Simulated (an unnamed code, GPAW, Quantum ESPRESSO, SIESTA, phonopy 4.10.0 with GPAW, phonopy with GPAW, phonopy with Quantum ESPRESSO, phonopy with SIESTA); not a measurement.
# ScBiSe3 (Pm-3m): frozen phonons in the unit cell, part 2 of 3

Aim: the zone-centre modes of ScBiSe3 (Pm-3m) from the forces on displaced atoms, in more than one program.

Quantum ESPRESSO 7.5; DFT PBE, plane waves, GBRV ultrasoft pseudopotentials (first level; the others are named where they enter).

So far, highest optical zone-centre mode (no LO-TO term) (cm⁻¹): step 5 (from forces to phonons, Quantum ESPRESSO PBE (own cell)) 290.

The structure was built from a prototype and need not be the compound's stable phase.

## Step 7: Forces on displaced atoms, GPAW PBE (own cell)

Level of this step: DFT PBE, scalar-relativistic, plane waves, GPAW PAW setups (GPAW).

File forces.py:

```python
import os
import numpy as np
from ase.io import read, write
from gpaw import GPAW, PW, FermiDirac
from glob import glob
from ase.parallel import parprint, world

def calculator(label):
    return GPAW(mode=PW(500), xc='PBE', kpts={'size': (8, 8, 8), 'gamma': True}, occupations=FermiDirac(0.1),
                convergence={'forces': 1e-4, 'density': 1e-7}, maxiter=200, txt=label + '.txt')

forces = []
for name in sorted(glob('POSCAR-*')):
    atoms = read(name, format='vasp')
    atoms.calc = calculator(name.replace('POSCAR', 'disp'))
    forces.append(atoms.get_forces())
    parprint(name, 'energy', round(atoms.get_potential_energy(), 6), 'eV  largest force', round(float(abs(forces[-1]).max()), 5), 'eV/A', flush=True)
if world.rank == 0:
    np.save('forces.npy', np.array(forces))
```

File POSCAR:

```
Bi Sc Se
 1.0000000000000000
     5.1416513000000013    0.0000000000000000    0.0000000000000000
     0.0000000000000000    5.1416513000000013    0.0000000000000000
     0.0000000000000000    0.0000000000000000    5.1416513000000013
 Bi  Sc  Se 
   1   1   3
Direct
  0.0000000000000000  0.0000000000000000  0.0000000000000000
  0.4999999999999999  0.4999999999999999  0.4999999999999999
  0.4999999999999999  0.4999999999999999  0.0000000000000000
  0.4999999999999999  0.0000000000000000  0.4999999999999999
  0.0000000000000000  0.4999999999999999  0.4999999999999999
```

File displace.py:

```python
import phonopy
from phonopy.interface.calculator import read_crystal_structure, write_supercells_with_displacements

cell, info = read_crystal_structure('POSCAR', interface_mode='vasp')
ph = phonopy.Phonopy(cell, supercell_matrix=[1, 1, 1], primitive_matrix='P')
ph.generate_displacements(distance=0.01)
write_supercells_with_displacements('vasp', ph.supercell, ph.supercells_with_displacements)
ph.save('phonopy_disp.yaml')
print(len(ph.supercells_with_displacements), 'displaced supercells of', len(ph.supercell), 'atoms')
```

Run with:

```bash
python displace.py
mpirun -n 4 gpaw python forces.py
```

The log of the run:

```text
POSCAR-001 energy -22.283912 eV  largest force 0.0361 eV/A
POSCAR-002 energy -22.283394 eV  largest force 0.09171 eV/A
POSCAR-003 energy -22.283486 eV  largest force 0.08465 eV/A
```

Numbers from this step:

```yaml
net_force_left_over_by_displaced_cell: 1.00e-5, 1.00e-5, 1.00e-5 eV/Å
```

The largest force components lie between 0.036 and 0.092 eV/Å.

## Step 8: From forces to phonons, GPAW PBE (own cell)

File phonons.py:

```python
import numpy as np
import phonopy

ph = phonopy.load('phonopy_disp.yaml', produce_fc=False, is_nac=False)
f = np.load('forces.npy')
ph.forces = f - f.mean(axis=1, keepdims=True)
ph.produce_force_constants()
ph.symmetrize_force_constants()
ph.run_qpoints([[0, 0, 0]])
print('THz', np.round(ph.qpoints.frequencies[0], 3))
ph.set_irreps([0, 0, 0], degeneracy_tolerance=0.05)
ph.show_irreps()
```

Run with:

```bash
python phonons.py
```

The log of the run:

```text
THz [-3.135 -3.135 -3.135 -2.826 -2.826 -2.826 -1.075 -1.075 -1.075 -0.
 -0.     0.     8.693  8.693  8.693]

-------------------------------
  Irreducible representations
-------------------------------
q-point: [0. 0. 0.]
Point group: m-3m
Point group at q-point: m-3m

Original rotation matrices:

     1         2         3         4         5         6
 --------  --------  --------  --------  --------  --------
  1  0  0  -1  0  0   0 -1  0   0  1  0  -1  0  0   1  0  0
  0  1  0   0 -1  0   1  0  0  -1  0  0   0 -1  0   0  1  0
  0  0  1   0  0 -1   0  0  1   0  0 -1   0  0  1   0  0 -1

     7         8         9        10        11        12
 --------  --------  --------  --------  --------  --------
  0  1  0   0 -1  0   1  0  0  -1  0  0   0 -1  0   0  1  0
 -1  0  0   1  0  0   0 -1  0   0  1  0  -1  0  0   1  0  0
  0  0  1   0  0 -1   0  0 -1   0  0  1   0  0 -1   0  0  1

    13        14        15        16        17        18
 --------  --------  --------  --------  --------  --------
 -1  0  0   1  0  0   0  1  0   0 -1  0   0  0  1   0  0 -1
  0  1  0   0 -1  0   1  0  0  -1  0  0   1  0  0  -1  0  0
  0  0 -1   0  0  1   0  0 -1   0  0  1   0  1  0   0 -1  0

    19        20        21        22        23        24
 --------  --------  --------  --------  --------  --------
  0  0  1   0  0 -1   0  0  1   0  0 -1   0  0  1   0  0 -1
  0 -1  0   0  1  0  -1  0  0   1  0  0   0  1  0   0 -1  0
  1  0  0  -1  0  0   0 -1  0   0  1  0  -1  0  0   1  0  0

    25        26        27        28        29        30
 --------  --------  --------  --------  --------  --------
  0  0 -1   0  0  1   0  0 -1   0  0  1   0  0 -1   0  0  1
  1  0  0  -1  0  0   0 -1  0   0  1  0  -1  0  0   1  0  0
  0 -1  0   0  1  0  -1  0  0   1  0  0   0  1  0   0 -1  0

    31        32        33        34        35        36
 --------  --------  --------  --------  --------  --------
  0  0 -1   0  0  1   0  1  0   0 -1  0   1  0  0  -1  0  0
[...]
37        38        39        40        41        42
 --------  --------  --------  --------  --------  --------
[...]
43        44        45        46        47        48
 --------  --------  --------  --------  --------  --------
[...]
Transformation matrix:

 1.000  0.000  0.000
 0.000  1.000  0.000
 0.000  0.000  1.000

Rotation matrices after transformation matrix:

     E         i        C4        S4       C4^2       sgh
 --------  --------  --------  --------  --------  --------
[...]
C4        S4       C4^2       sgh       C2        sgd
 --------  --------  --------  --------  --------  --------
[...]
C4^2       sgh       C2        sgd       C3        S6
 --------  --------  --------  --------  --------  --------
[...]
C2        sgd       C3        S6        C4        S4
 --------  --------  --------  --------  --------  --------
[...]
C3        S6        C2        sgd       C3        S6
 --------  --------  --------  --------  --------  --------
[...]
C4        S4        C3        S6        C4        S4
 --------  --------  --------  --------  --------  --------
[...]
0  1  0   0 -1  0   0  0  1   0  0 -1   0  0  1   0  0 -1
  1  0  0  -1  0  0   1  0  0  -1  0  0   0 -1  0   0  1  0

    C3        S6        C2        sgd       C3        S6
 --------  --------  --------  --------  --------  --------
  0 -1  0   0  1  0  -1  0  0   1  0  0   0 -1  0   0  1  0
  0  0  1   0  0 -1   0  0  1   0  0 -1   0  0 -1   0  0  1
 -1  0  0   1  0  0   0  1  0   0 -1  0   1  0  0  -1  0  0

    C2        sgd       C3        S6        C4        S4
 --------  --------  --------  --------  --------  --------
 -1  0  0   1  0  0   0  1  0   0 -1  0   1  0  0  -1  0  0
  0  0 -1   0  0  1   0  0 -1   0  0  1   0  0 -1   0  0  1
  0 -1  0   0  1  0  -1  0  0   1  0  0   0  1  0   0 -1  0

Character table:

  1 (  -3.135): T1u
    ( 3,   0.0) ( 3, 180.0) ( 1,   0.0) ( 1, 180.0) ( 1, 180.0) ( 1,   0.0)
    ( 1,   0.0) ( 1, 180.0) ( 1, 180.0) ( 1,   0.0) ( 1, 180.0) ( 1,   0.0)
    ( 1, 180.0) ( 1,   0.0) ( 1, 180.0) ( 1,   0.0) ( 0,   0.0) ( 0,   0.0)
    ( 1, 180.0) ( 1,   0.0) ( 0,   0.0) ( 0,   0.0) ( 1,   0.0) ( 1, 180.0)
    ( 0,   0.0) ( 0,   0.0) ( 1, 180.0) ( 1,   0.0) ( 0,   0.0) ( 0,   0.0)
    ( 1,   0.0) ( 1, 180.0) ( 0,   0.0) ( 0,   0.0) ( 1,   0.0) ( 1, 180.0)
    ( 0,   0.0) ( 0,   0.0) ( 1, 180.0) ( 1,   0.0) ( 0,   0.0) ( 0,   0.0)
    ( 1, 180.0) ( 1,   0.0) ( 0,   0.0) ( 0,   0.0) ( 1,   0.0) ( 1, 180.0)

  4 (  -2.826): T2u
    ( 3,   0.0) ( 3, 180.0) ( 1, 180.0) ( 1,   0.0) ( 1, 180.0) ( 1,   0.0)
    ( 1, 180.0) ( 1,   0.0) ( 1, 180.0) ( 1,   0.0) ( 1,   0.0) ( 1, 180.0)
    ( 1, 180.0) ( 1,   0.0) ( 1,   0.0) ( 1, 180.0) ( 0,   0.0) ( 0,   0.0)
    ( 1,   0.0) ( 1, 180.0) ( 0,   0.0) ( 0,   0.0) ( 1, 180.0) ( 1,   0.0)
    ( 0,   0.0) ( 0,   0.0) ( 1,   0.0) ( 1, 180.0) ( 0,   0.0) ( 0,   0.0)
    ( 1, 180.0) ( 1,   0.0) ( 0,   0.0) ( 0,   0.0) ( 1, 180.0) ( 1,   0.0)
    ( 0,   0.0) ( 0,   0.0) ( 1,   0.0) ( 1, 180.0) ( 0,   0.0) ( 0,   0.0)
    ( 1,   0.0) ( 1, 180.0) ( 0,   0.0) ( 0,   0.0) ( 1, 180.0) ( 1,   0.0)

  7 (  -1.075): T1u
[...]
10 (   0.000): T1u
[...]
13 (   8.693): T1u
    ( 3,   0.0) ( 3, 180.0) ( 1,   0.0) ( 1, 180.0) ( 1, 180.0) ( 1,   0.0)
    ( 1,   0.0) ( 1, 180.0) ( 1, 180.0) ( 1,   0.0) ( 1, 180.0) ( 1,   0.0)
    ( 1, 180.0) ( 1,   0.0) ( 1, 180.0) ( 1,   0.0) ( 0,   0.0) ( 0,   0.0)
    ( 1, 180.0) ( 1,   0.0) ( 0,   0.0) ( 0,   0.0) ( 1,   0.0) ( 1, 180.0)
    ( 0,   0.0) ( 0,   0.0) ( 1, 180.0) ( 1,   0.0) ( 0,   0.0) ( 0,   0.0)
    ( 1,   0.0) ( 1, 180.0) ( 0,   0.0) ( 0,   0.0) ( 1,   0.0) ( 1, 180.0)
    ( 0,   0.0) ( 0,   0.0) ( 1, 180.0) ( 1,   0.0) ( 0,   0.0) ( 0,   0.0)
    ( 1, 180.0) ( 1,   0.0) ( 0,   0.0) ( 0,   0.0) ( 1,   0.0) ( 1, 180.0)
```

Numbers from this step:

```
highest optical zone-centre mode (no LO-TO term) : 290.0 cm⁻¹
lowest optical zone-centre mode                  : -104.6 cm⁻¹
```

No LO-TO term; unit eigenvectors of the mass-weighted matrix. Modes at Γ, with each element's share of the kinetic energy (negative means imaginary):

```
mode  frequency (cm⁻¹)  symmetry  Bi %  Sc %  Se %
   1            -104.6       T1u    41     1    58
   2            -104.6       T1u    41     1    58
   3            -104.6       T1u    41     1    58
   4             -94.3       T2u     0     0   100
   5             -94.3       T2u     0     0   100
   6             -94.3       T2u     0     0   100
   7             -35.9       T1u    16    41    43
   8             -35.9       T1u    16    41    43
   9             -35.9       T1u    16    41    43
  10               0.0       T1u    43     9    48
  11               0.0       T1u    43     9    48
  12               0.0       T1u    43     9    48
  13             290.0       T1u     0    49    51
  14             290.0       T1u     0    49    51
  15             290.0       T1u     0    49    51
```

The highest optical mode goes from 289.7 cm⁻¹ in the first level to 290.0 cm⁻¹ in its own cell, of the same volume.

## Step 9: Side by side: Quantum ESPRESSO PBE GBRV ultrasoft 40 (own cell) and GPAW PBE 500 (own cell)

Modes are matched by rank at each shared wavevector, so modes of unlike symmetry can be paired where their order differs.

Numbers from this step:

| Item | Value |
| --- | --- |
| root-mean-square difference | 0.24 cm⁻¹ |
| largest difference | 0.32 cm⁻¹ |

Mode numbers are those of the first run; the acoustic modes at Γ are left out. Frequencies side by side, by row:

```
q (reciprocal lattice)  mode  Quantum ESPRESSO PBE GBRV ultrasoft 40 (own cell) (cm⁻¹)  GPAW PBE 500 (own cell) (cm⁻¹)
                 0 0 0     1                                                    -104.4                          -104.6
                 0 0 0     2                                                    -104.4                          -104.6
                 0 0 0     3                                                    -104.4                          -104.6
                 0 0 0     4                                                    -94.18                          -94.26
                 0 0 0     5                                                    -94.18                          -94.26
                 0 0 0     6                                                    -94.18                          -94.26
                 0 0 0     7                                                    -36.19                          -35.87
                 0 0 0     8                                                    -36.19                          -35.87
                 0 0 0     9                                                    -36.19                          -35.87
                 0 0 0    13                                                     289.7                             290
                 0 0 0    14                                                     289.7                             290
                 0 0 0    15                                                     289.7                             290
```

The largest difference on the solved modes is 0.32 cm⁻¹, 0.11 % of the first level's highest frequency.

## Step 10: Displaced cells, GPAW PBE dzp

Atomic orbitals (dzp) on a grid make a smaller and less complete basis than plane waves.

This step: DFT PBE, scalar-relativistic, numerical atomic orbitals (dzp), GPAW PAW setups (GPAW 26.7.0).

Changes to forces.py since step 7:

```diff
@@ -3,3 +3,3 @@
 from ase.io import read, write
-from gpaw import GPAW, PW, FermiDirac
+from gpaw import GPAW, FermiDirac
 from glob import glob
@@ -8,4 +8,4 @@
 def calculator(label):
-    return GPAW(mode=PW(500), xc='PBE', kpts={'size': (8, 8, 8), 'gamma': True}, occupations=FermiDirac(0.1),
-                convergence={'forces': 1e-4, 'density': 1e-7}, maxiter=200, txt=label + '.txt')
+    return GPAW(mode='lcao', basis='dzp', h=0.14, xc='PBE', kpts={'size': (8, 8, 8), 'gamma': True},
+                occupations=FermiDirac(0.1), convergence={'density': 1e-7}, maxiter=200, txt=label + '.txt')
```

File POSCAR:

```
Bi Sc Se
 1.0000000000000000
     5.1420773999999998    0.0000000000000000    0.0000000000000000
     0.0000000000000000    5.1420773999999998    0.0000000000000000
     0.0000000000000000    0.0000000000000000    5.1420773999999998
 Bi  Sc  Se 
   1   1   3
Direct
  0.0000000000000000  0.0000000000000000  0.0000000000000000
  0.5000000000000000  0.5000000000000000  0.5000000000000000
  0.5000000000000000  0.5000000000000000  0.0000000000000000
  0.5000000000000000  0.0000000000000000  0.5000000000000000
  0.0000000000000000  0.5000000000000000  0.5000000000000000
```

displace.py is that of step 7.

Run with:

```bash
python displace.py
mpirun -n 4 gpaw python forces.py
```

The log of the run:

```text
POSCAR-001 energy -20.757218 eV  largest force 0.02911 eV/A
POSCAR-002 energy -20.756716 eV  largest force 0.09525 eV/A
POSCAR-003 energy -20.756947 eV  largest force 0.07158 eV/A
```

Worked out from the results:

```yaml
net_force_left_over_by_displaced_cell: 0.00563, 0.00262, 0.01703 eV/Å
```

The largest force components lie between 0.029 and 0.095 eV/Å. The forces don't sum to zero: up to 0.017 eV/Å is left over, a ripple of the grid that the frequencies inherit.

[end of part 2 of 3]

[Host names and launcher messages were left out of these logs when they were recorded.]

[Logs are printed without paths, hosts, clocks, repeated set-up lines and the standing remarks that a program may print on its own settings, such as how far it seeks lower states.]

[Hosts, paths, dates, database ids (printed as entryN), source tags and the programs' standing remarks are cut or masked in the printed files.]
